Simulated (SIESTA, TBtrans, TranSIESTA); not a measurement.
# W chain with one bond drawn out by 0.3 Å: electron transport, first of a series, part 3 of 5

Aim: the trend of the conductance over a series that starts from W chain with one bond drawn out by 0.3 Å. The current runs along the third cell vector; the first and last atoms are layers of the leads.

SIESTA 5.4.2, TranSIESTA 5.4.2 and TBtrans 5.4.2; PBE, numerical atomic orbitals (SZP), PseudoDojo norm-conserving files converted to PSML; Green functions with half-infinite leads (the session's first sound run).

So far, transmission at the Fermi level: step 4 (transmission at zero bias, case stretch 0.3 Å) 5.08. Also open channels of the lead: step 4 6.00.

### Step 6. Transmission and current under bias, case stretch 0.3 Å

This step: PBE, numerical atomic orbitals (SZP), PseudoDojo norm-conserving files converted to PSML; open system by non-equilibrium Green functions (TBtrans 5.4.2).

The transmission is formed anew from the Hamiltonian under bias, and the current is its integral weighted by the difference of the leads' Fermi functions.

TBT.fdf reads:

```
TS.Voltage 0.5 eV
%block TBT.k
  1 0 0 0.0
  0 1 0 0.0
  0 0 1 0.0
%endblock TBT.k
%block TBT.Contour.line
  from -2.0125 eV to 2.0125 eV
  delta 0.025 eV
  method mid-rule
%endblock TBT.Contour.line
TBT.T.Bulk true
TBT.DOS.Gf true
TBT.T.Eig 3
TBT.Elecs.Eta 0.0001 eV
TBT.DOS.A true
TBT.Current.Orb true
%include DEV.fdf
```

Launch:

```console
> OMP_NUM_THREADS=1 mpirun -n 4 tbtrans TBT.fdf > s0.tbt0.5.out
```

The log of the run:

```text
[set-up: chosen lines alone; mixer, timer, moment and ruler lines and repeats of a warning are left out throughout]
                           *  WELCOME TO TBtrans  *
reinit: Reading from file TBT.fdf
reinit: System Label: DEV
tbt: Number of transport k-points = 1
tbt: Electronic temperature (reference)             =  300.0000 K
tbt: Voltage                                        =    0.5000 Volts
tbt:           >> Electrodes <<
tbt: >> Left
tbt:   Chemical shift                               =    0.250000 eV
tbt:   Electronic temperature                       =  300.000000 K
tbt:   Electrode self-energy imaginary Eta          =  0.1000E-03 eV
tbt: >> Right
tbt:   Chemical shift                               =   -0.250000 eV
tbt:   Electronic temperature                       =  300.000000 K
tbt:   Electrode self-energy imaginary Eta          =  0.1000E-03 eV
ts:              >> TBtrans contour <<
 Left principal cell is perfect!
 Right principal cell is perfect!
Region (4): [A]-device
  [ 5 -- 8 ]
  [ 1 -- 4 ]
  [ 5 -- 7 ]
  [ 9 -- 12 ]
  [ 6 -- 8 ]
Region (3): [TRI] device region
tbt: [memory] sum of electrode and sparse: 557.328 kB
tbt: Estimated file size of DEV.TBT.nc: 1.617 MB
[...]
Currents (ensure entire Fermi function window):
Left -> Right, V [V] / I [A]: 0.500000     V / 0.960820E-04 A
Left -> Right, V [V] / P [W]: 0.500000     V / -.242338E-04 W
```

It took 1.3 s on 4 MPI ranks of Arm Neoverse V2, shared host; peak memory 0.19 GiB.

This step gave:

| Property | Result |
| --- | --- |
| transmission at the Fermi level | 4.967 |
| current | 1.92e-4 A, both spins |

One spin; bias 0.5 V. Transmission against energy, zero at the mean Fermi level:

| energy (eV) | transmission |
| --- | --- |
| -2.000 | 2.41 |
| -1.800 | 2.90 |
| -1.600 | 3.06 |
| -1.400 | 3.17 |
| -1.200 | 3.26 |
| -1.000 | 3.32 |
| -0.800 | 3.36 |
| -0.600 | 3.40 |
| -0.450 | 5.35 |
| -0.400 | 5.17 |
| -0.200 | 5.05 |
| 0.000 | 4.97 |
| 0.200 | 4.86 |
| 0.400 | 4.78 |
| 0.600 | 4.72 |
| 0.800 | 4.67 |
| 1.000 | 4.60 |
| 1.200 | 4.52 |
| 1.400 | 4.45 |
| 1.600 | 2.83 |
| 1.800 | 1.66 |
| 2.000 | 1.63 |

The current is 192 μA for both spins, so I/V is 4.96 G0. TBtrans prints one spin, half of that. By hand: Landauer's sum over the window from -0.25 to 0.25 eV: T at five even points is 5.06, 5.03, 4.97, 4.90, 4.84, Simpson's rule gives a mean of 4.96, and I ≈ 77.48 µS × 4.96 × 0.5 V = 192 μA, with sharp Fermi edges.

### Step 7. The junction at zero bias, case stretch 0.7 Å

This step: PBE, numerical atomic orbitals (SZP), PseudoDojo norm-conserving files converted to PSML; open system by non-equilibrium Green functions (TranSIESTA 5.4.2).

Changed here: stretch 0.7 Å.

DEV.fdf reads:

```
SystemLabel DEV
NumberOfAtoms 12
NumberOfSpecies 1
%block ChemicalSpeciesLabel
  1 74 W
%endblock ChemicalSpeciesLabel
LatticeConstant 1.0 Ang
%block LatticeVectors
  9.000000 0.000000 0.000000
  0.000000 9.000000 0.000000
  0.000000 0.000000 27.700000
%endblock LatticeVectors
AtomicCoordinatesFormat Ang
%block AtomicCoordinatesAndAtomicSpecies
  4.500000 4.500000 1.125000 1
  4.500000 4.500000 3.375000 1
  4.500000 4.500000 5.625000 1
  4.500000 4.500000 7.875000 1
  4.500000 4.500000 10.125000 1
  4.500000 4.500000 12.375000 1
  4.500000 4.500000 15.325000 1
  4.500000 4.500000 17.575000 1
  4.500000 4.500000 19.825000 1
  4.500000 4.500000 22.075000 1
  4.500000 4.500000 24.325000 1
  4.500000 4.500000 26.575000 1
%endblock AtomicCoordinatesAndAtomicSpecies
XC.Functional GGA
XC.Authors PBE
PAO.BasisSize SZP
PAO.EnergyShift 0.01 Ry
PAO.SplitNorm 0.15
Mesh.Cutoff 300 Ry
ElectronicTemperature 300 K
Spin non-polarized
MaxSCFIterations 200
SCF.MustConverge true
SCF.DM.Tolerance 0.002
SCF.H.Tolerance 0.03 eV
TS.SCF.DM.Tolerance 0.0001
TS.SCF.H.Tolerance 2.205e-04 Ry
SCF.Mixer.Method Pulay
SCF.Mixer.Weight 0.1
SCF.Mixer.History 10
WriteMullikenPop 1
%block kgrid.MonkhorstPack
  1 0 0 0.0
  0 1 0 0.0
  0 0 6 0.0
%endblock kgrid.MonkhorstPack
%block TS.Elecs
  Left
  Right
%endblock TS.Elecs
%block TS.Elec.Left
  HS ELEC.TSHS
  DM-init bulk
  chemical-potential Left
  semi-inf-direction -A3
  electrode-position 1
  bulk true
  Eta 0.0001 eV
  Out-of-core true
  tbt.Out-of-core false
%endblock TS.Elec.Left
%block TS.Elec.Right
  HS ELEC.TSHS
  DM-init bulk
  chemical-potential Right
  semi-inf-direction +A3
  electrode-position end -1
  bulk true
  Eta 0.0001 eV
  Out-of-core true
  tbt.Out-of-core false
%endblock TS.Elec.Right
%block TS.ChemPots
  Left
  Right
%endblock TS.ChemPots
%block TS.ChemPot.Left
  mu V/2
  contour.eq
    begin
      C-Left
      T-Left
    end
%endblock TS.ChemPot.Left
%block TS.Contour.C-Left
  part circle
  from -100.0 eV + V/2 to -10 kT + V/2
  points 40
  method g-legendre
%endblock TS.Contour.C-Left
%block TS.Contour.T-Left
  part tail
  from prev to inf
  points 10
  method g-fermi
%endblock TS.Contour.T-Left
%block TS.ChemPot.Right
  mu -V/2
  contour.eq
    begin
      C-Right
      T-Right
    end
%endblock TS.ChemPot.Right
%block TS.Contour.C-Right
  part circle
  from -100.0 eV - V/2 to -10 kT - V/2
  points 40
  method g-legendre
%endblock TS.Contour.C-Right
%block TS.Contour.T-Right
  part tail
  from prev to inf
  points 10
  method g-fermi
%endblock TS.Contour.T-Right
TS.Elecs.Neglect.Principal true
TS.Contours.Eq.Pole 2.5 eV
%block TS.Contours.nEq
  neq
%endblock TS.Contours.nEq
%block TS.Contour.nEq.neq
  part line
  from -|V|/2 - 5 kT to |V|/2 + 5 kT
  delta 0.02 eV
  method mid-rule
%endblock TS.Contour.nEq.neq
SaveElectrostaticPotential true
DM.UseSaveDM true
SolutionMethod transiesta
TS.Voltage 0 eV
TS.SCF.dQ.Converge false
TS.Contours.nEq.Eta 0.005 eV
```

Launch:

```console
> OMP_NUM_THREADS=1 mpirun -n 4 siesta DEV.fdf > s1.scf0.out
```

The log of the run:

```text
[...]
initatomlists: Number of atoms, orbitals, and projectors:     12   156   384
siesta: k-grid: Number of k-points = 4
ts: Voltage                                         =    0.0000 Volts
Attempting to read DM, EDM from TSDE file... Failed...
Attempting to read DM from file... Failed...
InitMesh: MESH = 96 x 96 x 300 = 2764800
[...]
iscf     Eharris(eV)        E_KS(eV)     FreeEng(eV)     dDmax    Ef(eV) dHmax(eV)
[...]
ts-scf:   10   -31943.258798   -31942.883270   -31942.883270  0.005677 -2.942191  0.362592
[...]
ts-q:    54.845    54.786     1.177    54.786     1.177 -0.151E-01
ts-scf:   13   -31942.579320   -31942.576370   -31942.576370  0.000053 -2.942191  0.001154
[...]
SCF Convergence by DM+H criterion
max |DM_out - DM_in|         :     0.0000534555
max |H_out - H_in|      (eV) :     0.0011538685
     Q(TS) - Q(dev)          :    -0.0151372890
SCF cycle converged after 13 iterations
Total charge                  [Q]  :    167.98486
Excess charge                [dQ]  : -1.51373E-02
siesta:         Total =  -24673.237363
siesta:         Fermi =      -2.942191
dhscf: Vacuum level (max, mean) =   -0.104384   -0.161348 eV
Job completed
```

The job ended after 17 s (4 MPI ranks; peak memory 0.99 GiB).

This step gave:

| Property | Result |
| --- | --- |
| excess charge of the open region | -0.0151 e |

The open region is not held to a fixed charge; it ends 0.015 electron under neutrality, which is small.

### Step 8. Transmission at zero bias, case stretch 0.7 Å

This step: PBE, numerical atomic orbitals (SZP), PseudoDojo norm-conserving files converted to PSML; open system by non-equilibrium Green functions (TBtrans 5.4.2).

Edit TBT.fdf of step 6 so:

```diff
@@ -1,2 +1,2 @@
-TS.Voltage 0.5 eV
+TS.Voltage 0 eV
 %block TBT.k
```

Launch:

```console
> OMP_NUM_THREADS=1 mpirun -n 4 tbtrans TBT.fdf > s1.tbt0.out
```

The log of the run:

```text
[set-up: chosen lines alone; mixer, timer, moment and ruler lines and repeats of a warning are left out throughout]
                           *  WELCOME TO TBtrans  *
reinit: Reading from file TBT.fdf
reinit: System Label: DEV
tbt: Number of transport k-points = 1
tbt: Electronic temperature (reference)             =  300.0000 K
tbt: No applied bias
tbt:           >> Electrodes <<
tbt: >> Left
tbt:   Chemical shift                               =    0.000000 eV
tbt:   Electronic temperature                       =  300.000000 K
[...]
tbt:   Chemical shift                               =    0.000000 eV
tbt:   Electronic temperature                       =  300.000000 K
tbt:   Electrode self-energy imaginary Eta          =  0.1000E-03 eV
ts:              >> TBtrans contour <<
 Left principal cell is perfect!
 Right principal cell is perfect!
Region (4): [A]-device
  [ 5 -- 8 ]
  [ 1 -- 4 ]
  [ 5 -- 7 ]
  [ 9 -- 12 ]
  [ 6 -- 8 ]
Region (3): [TRI] device region
tbt: [memory] sum of electrode and sparse: 544.977 kB
tbt: Estimated file size of DEV.TBT.nc: 1.497 MB
[...]
Currents (ensure entire Fermi function window):
Left -> Right, V [V] / I [A]:  0.00000     V /  0.00000     A
Left -> Right, V [V] / P [W]:  0.00000     V /  0.00000     W
```

The job ended after 1.3 s (4 MPI ranks; peak memory 0.19 GiB).

The conductance is 2.79 G0, 0.55 times that of the case stretch 0.3 Å. The largest eigenchannels at the Fermi level pass 1.00, 0.46 and 0.46; of T(E_F) = 2.80, 0.87 runs in channels that were not listed.

### Step 9. Self-consistent junction under bias, case stretch 0.7 Å, bias 0.5 V

This step: PBE, numerical atomic orbitals (SZP), PseudoDojo norm-conserving files converted to PSML; open system by non-equilibrium Green functions (TranSIESTA 5.4.2).

At this level the bias starts from its own zero-bias density: 0.5 V.

Edit DEV.fdf of step 7 so:

```diff
@@ -35,3 +35,3 @@
 Spin non-polarized
-MaxSCFIterations 200
+MaxSCFIterations 120
 SCF.MustConverge true
@@ -40,6 +40,6 @@
 TS.SCF.DM.Tolerance 0.0001
-TS.SCF.H.Tolerance 2.205e-04 Ry
+TS.SCF.H.Tolerance 3.675e-04 Ry
 SCF.Mixer.Method Pulay
 SCF.Mixer.Weight 0.1
-SCF.Mixer.History 10
+SCF.Mixer.History 4
 WriteMullikenPop 1
@@ -134,3 +134,3 @@
 SolutionMethod transiesta
-TS.Voltage 0 eV
+TS.Voltage 0.5 eV
 TS.SCF.dQ.Converge false
```

Launch:

```console
> OMP_NUM_THREADS=1 mpirun -n 4 siesta DEV.fdf > s1.scf0.5.out
```

The log of the run:

```text
[...]
initatomlists: Number of atoms, orbitals, and projectors:     12   156   384
siesta: k-grid: Number of k-points = 4
ts: Voltage                                         =    0.5000 Volts
Attempting to read DM, EDM from TSDE file... Succeeded...
InitMesh: MESH = 96 x 96 x 300 = 2764800
[...]
iscf     Eharris(eV)        E_KS(eV)     FreeEng(eV)     dDmax    Ef(eV) dHmax(eV)
[...]
ts-scf:   18   -31942.469564   -31942.474256   -31942.474256  0.000485 -2.942191  0.009166
ts-q:    54.851    54.786     1.176    54.786     1.172 -0.148E-01
[...]
ts-q:    54.849    54.786     1.176    54.786     1.172 -0.159E-01
ts-scf:   21   -31942.463558   -31942.464269   -31942.464269  0.000095 -2.942191  0.001972
[...]
SCF Convergence by DM+H criterion
max |DM_out - DM_in|         :     0.0000953589
max |H_out - H_in|      (eV) :     0.0019715272
     Q(TS) - Q(dev)          :    -0.0159083440
SCF cycle converged after 21 iterations
Total charge                  [Q]  :    167.98409
Excess charge                [dQ]  : -1.59083E-02
siesta:         Total =  -24673.125262
siesta:         Fermi =      -2.942191
dhscf: Vacuum level (max, mean) =    0.145616   -0.161862 eV
Job completed
```

The job ended after 14 s (4 MPI ranks; peak memory 1 GiB).

The open region is not held to a fixed charge; it ends 0.016 electron under neutrality, which is small. Over a third of the bias falls in the electrode layers or within 2 Å of them; a longer scattering region was not tried.

### Step 10. Transmission and current under bias, case stretch 0.7 Å, bias 0.5 V

This step: PBE, numerical atomic orbitals (SZP), PseudoDojo norm-conserving files converted to PSML; open system by non-equilibrium Green functions (TBtrans 5.4.2).

Edit TBT.fdf of step 8 so:

```diff
@@ -1,2 +1,2 @@
-TS.Voltage 0 eV
+TS.Voltage 0.5 eV
 %block TBT.k
```

Launch:

```console
> OMP_NUM_THREADS=1 mpirun -n 4 tbtrans TBT.fdf > s1.tbt0.5.out
```

The log of the run:

```text
[set-up: chosen lines alone; mixer, timer, moment and ruler lines and repeats of a warning are left out throughout]
                           *  WELCOME TO TBtrans  *
reinit: Reading from file TBT.fdf
reinit: System Label: DEV
tbt: Number of transport k-points = 1
tbt: Electronic temperature (reference)             =  300.0000 K
tbt: Voltage                                        =    0.5000 Volts
tbt:           >> Electrodes <<
tbt: >> Left
tbt:   Chemical shift                               =    0.250000 eV
tbt:   Electronic temperature                       =  300.000000 K
[...]
tbt:   Chemical shift                               =   -0.250000 eV
tbt:   Electronic temperature                       =  300.000000 K
tbt:   Electrode self-energy imaginary Eta          =  0.1000E-03 eV
ts:              >> TBtrans contour <<
 Left principal cell is perfect!
 Right principal cell is perfect!
Region (4): [A]-device
  [ 5 -- 8 ]
  [ 1 -- 4 ]
  [ 5 -- 7 ]
  [ 9 -- 12 ]
  [ 6 -- 8 ]
Region (3): [TRI] device region
tbt: [memory] sum of electrode and sparse: 544.977 kB
tbt: Estimated file size of DEV.TBT.nc: 1.497 MB
[...]
Currents (ensure entire Fermi function window):
Left -> Right, V [V] / I [A]: 0.500000     V / 0.520156E-04 A
Left -> Right, V [V] / P [W]: 0.500000     V / -.130952E-04 W
```

Elapsed: 1.3 s, on 4 MPI ranks; peak memory 0.19 GiB.

The current is 104 μA for both spins, so I/V is 2.69 G0. TBtrans prints one spin, half of that. By hand: Landauer's sum over the window from -0.25 to 0.25 eV: T at five even points is 2.70, 2.73, 2.70, 2.66, 2.61, Simpson's rule gives a mean of 2.69, and I ≈ 77.48 µS × 2.69 × 0.5 V = 104 μA, with sharp Fermi edges.

### Step 11. Transmission at zero bias, case stretch 1.2 Å

Changed here: stretch 1.2 Å. The self-consistent run for this step, of the same form as before, is left out; it ended after 30 cycles with 0.035 electron out of balance.

Edit TBT.fdf of step 10 so:

```diff
@@ -1,2 +1,2 @@
-TS.Voltage 0.5 eV
+TS.Voltage 0 eV
 %block TBT.k
```

Launch:

```console
> OMP_NUM_THREADS=1 mpirun -n 4 tbtrans TBT.fdf > s2.tbt0.out
```

The log of the run:

```text
[set-up: chosen lines alone; mixer, timer, moment and ruler lines and repeats of a warning are left out throughout]
                           *  WELCOME TO TBtrans  *
reinit: Reading from file TBT.fdf
reinit: System Label: DEV
tbt: Number of transport k-points = 1
tbt: Electronic temperature (reference)             =  300.0000 K
tbt: No applied bias
tbt:           >> Electrodes <<
tbt: >> Left
tbt:   Chemical shift                               =    0.000000 eV
tbt:   Electronic temperature                       =  300.000000 K
[...]
tbt:   Chemical shift                               =    0.000000 eV
tbt:   Electronic temperature                       =  300.000000 K
tbt:   Electrode self-energy imaginary Eta          =  0.1000E-03 eV
ts:              >> TBtrans contour <<
 Left principal cell is perfect!
 Right principal cell is perfect!
Region (4): [A]-device
  [ 5 -- 8 ]
  [ 1 -- 4 ]
  [ 5 -- 7 ]
  [ 9 -- 12 ]
  [ 6 -- 8 ]
Region (3): [TRI] device region
tbt: [memory] sum of electrode and sparse: 541.930 kB
tbt: Estimated file size of DEV.TBT.nc: 1.460 MB
[...]
Currents (ensure entire Fermi function window):
Left -> Right, V [V] / I [A]:  0.00000     V /  0.00000     A
Left -> Right, V [V] / P [W]:  0.00000     V /  0.00000     W
```

Elapsed: 1.3 s, on 4 MPI ranks; peak memory 0.2 GiB.

The conductance is 1.33 G0, 0.26 times that of the case stretch 0.3 Å. The largest eigenchannels at the Fermi level pass 0.98, 0.12 and 0.12; of T(E_F) = 1.33, 0.12 runs in channels that were not listed.

### Step 12. The open system under bias, case stretch 1.2 Å, bias 0.5 V

This step: PBE, numerical atomic orbitals (SZP), PseudoDojo norm-conserving files converted to PSML; open system by non-equilibrium Green functions (TranSIESTA 5.4.2).

At this level the bias starts from its own zero-bias density: 0.5 V.

Edit DEV.fdf of step 9 so:

```diff
@@ -10,3 +10,3 @@
   0.000000 9.000000 0.000000
-  0.000000 0.000000 27.700000
+  0.000000 0.000000 28.200000
 %endblock LatticeVectors
@@ -20,8 +20,8 @@
   4.500000 4.500000 12.375000 1
-  4.500000 4.500000 15.325000 1
-  4.500000 4.500000 17.575000 1
-  4.500000 4.500000 19.825000 1
-  4.500000 4.500000 22.075000 1
-  4.500000 4.500000 24.325000 1
-  4.500000 4.500000 26.575000 1
+  4.500000 4.500000 15.825000 1
+  4.500000 4.500000 18.075000 1
+  4.500000 4.500000 20.325000 1
+  4.500000 4.500000 22.575000 1
+  4.500000 4.500000 24.825000 1
+  4.500000 4.500000 27.075000 1
 %endblock AtomicCoordinatesAndAtomicSpecies
```

Launch:

```console
> OMP_NUM_THREADS=1 mpirun -n 4 siesta DEV.fdf > s2.scf0.5.out
```

The log of the run:

```text
[...]
initatomlists: Number of atoms, orbitals, and projectors:     12   156   384
siesta: k-grid: Number of k-points = 4
ts: Voltage                                         =    0.5000 Volts
Attempting to read DM, EDM from TSDE file... Succeeded...
InitMesh: MESH = 96 x 96 x 300 = 2764800
[...]
iscf     Eharris(eV)        E_KS(eV)     FreeEng(eV)     dDmax    Ef(eV) dHmax(eV)
[...]
ts-scf:   25   -31942.192621   -31942.192939   -31942.192939  0.000111 -2.980322  0.005395
ts-q:    54.868    54.786     1.157    54.786     1.153 -0.355E-01
[...]
ts-q:    54.868    54.786     1.157    54.786     1.153 -0.355E-01
ts-scf:   28   -31942.185158   -31942.186007   -31942.186007  0.000094 -2.980322  0.000901
[...]
SCF Convergence by DM+H criterion
max |DM_out - DM_in|         :     0.0000944203
max |H_out - H_in|      (eV) :     0.0009010489
     Q(TS) - Q(dev)          :    -0.0354644037
SCF cycle converged after 28 iterations
Total charge                  [Q]  :    167.96454
Excess charge                [dQ]  : -3.54644E-02
siesta:         Total =  -24672.846999
siesta:         Fermi =      -2.980322
dhscf: Vacuum level (max, mean) =    0.145618   -0.197800 eV
Job completed
```

It took 17 s on 4 MPI ranks; peak memory 1 GiB.

The open region is not held to a fixed charge; it ends 0.035 electron under neutrality, which can shift levels.

### Step 13. Transmission and current under bias, case stretch 1.2 Å, bias 0.5 V

This step: PBE, numerical atomic orbitals (SZP), PseudoDojo norm-conserving files converted to PSML; open system by non-equilibrium Green functions (TBtrans 5.4.2).

Edit TBT.fdf of step 11 so:

```diff
@@ -1,2 +1,2 @@
-TS.Voltage 0 eV
+TS.Voltage 0.5 eV
 %block TBT.k
```

Launch:

```console
> OMP_NUM_THREADS=1 mpirun -n 4 tbtrans TBT.fdf > s2.tbt0.5.out
```

The log of the run:

```text
[set-up: chosen lines alone; mixer, timer, moment and ruler lines and repeats of a warning are left out throughout]
                           *  WELCOME TO TBtrans  *
reinit: Reading from file TBT.fdf
reinit: System Label: DEV
tbt: Number of transport k-points = 1
tbt: Electronic temperature (reference)             =  300.0000 K
tbt: Voltage                                        =    0.5000 Volts
tbt:           >> Electrodes <<
tbt: >> Left
tbt:   Chemical shift                               =    0.250000 eV
tbt:   Electronic temperature                       =  300.000000 K
[...]
tbt:   Chemical shift                               =   -0.250000 eV
tbt:   Electronic temperature                       =  300.000000 K
tbt:   Electrode self-energy imaginary Eta          =  0.1000E-03 eV
ts:              >> TBtrans contour <<
 Left principal cell is perfect!
 Right principal cell is perfect!
Region (4): [A]-device
  [ 5 -- 8 ]
  [ 1 -- 4 ]
  [ 5 -- 7 ]
  [ 9 -- 12 ]
  [ 6 -- 8 ]
Region (3): [TRI] device region
tbt: [memory] sum of electrode and sparse: 541.930 kB
tbt: Estimated file size of DEV.TBT.nc: 1.460 MB
[...]
Currents (ensure entire Fermi function window):
Left -> Right, V [V] / I [A]: 0.500000     V / 0.253115E-04 A
Left -> Right, V [V] / P [W]: 0.500000     V / -.628877E-05 W
```

Run time: 1.3 s. Hardware: 4 MPI ranks; peak memory 0.2 GiB.

The current is 50.6 μA for both spins, so I/V is 1.31 G0. TBtrans prints one spin, half of that. By hand: Landauer's sum over the window from -0.25 to 0.25 eV: T at five even points is 1.27, 1.30, 1.31, 1.32, 1.32, Simpson's rule gives a mean of 1.31, and I ≈ 77.48 µS × 1.31 × 0.5 V = 50.6 μA, with sharp Fermi edges.

(Continued in part 4 of 5.)

[Logs are printed without paths, hosts, clocks, repeated set-up lines and the standing remarks that a program may print on its own settings, such as how far it seeks lower states.]

[Hosts, paths, dates, database ids (printed as entryN), source tags and the programs' standing remarks are cut or masked in the printed files.]

[The hand estimate by Mott's formula is printed only where it lies within 25 % of the full integral.]
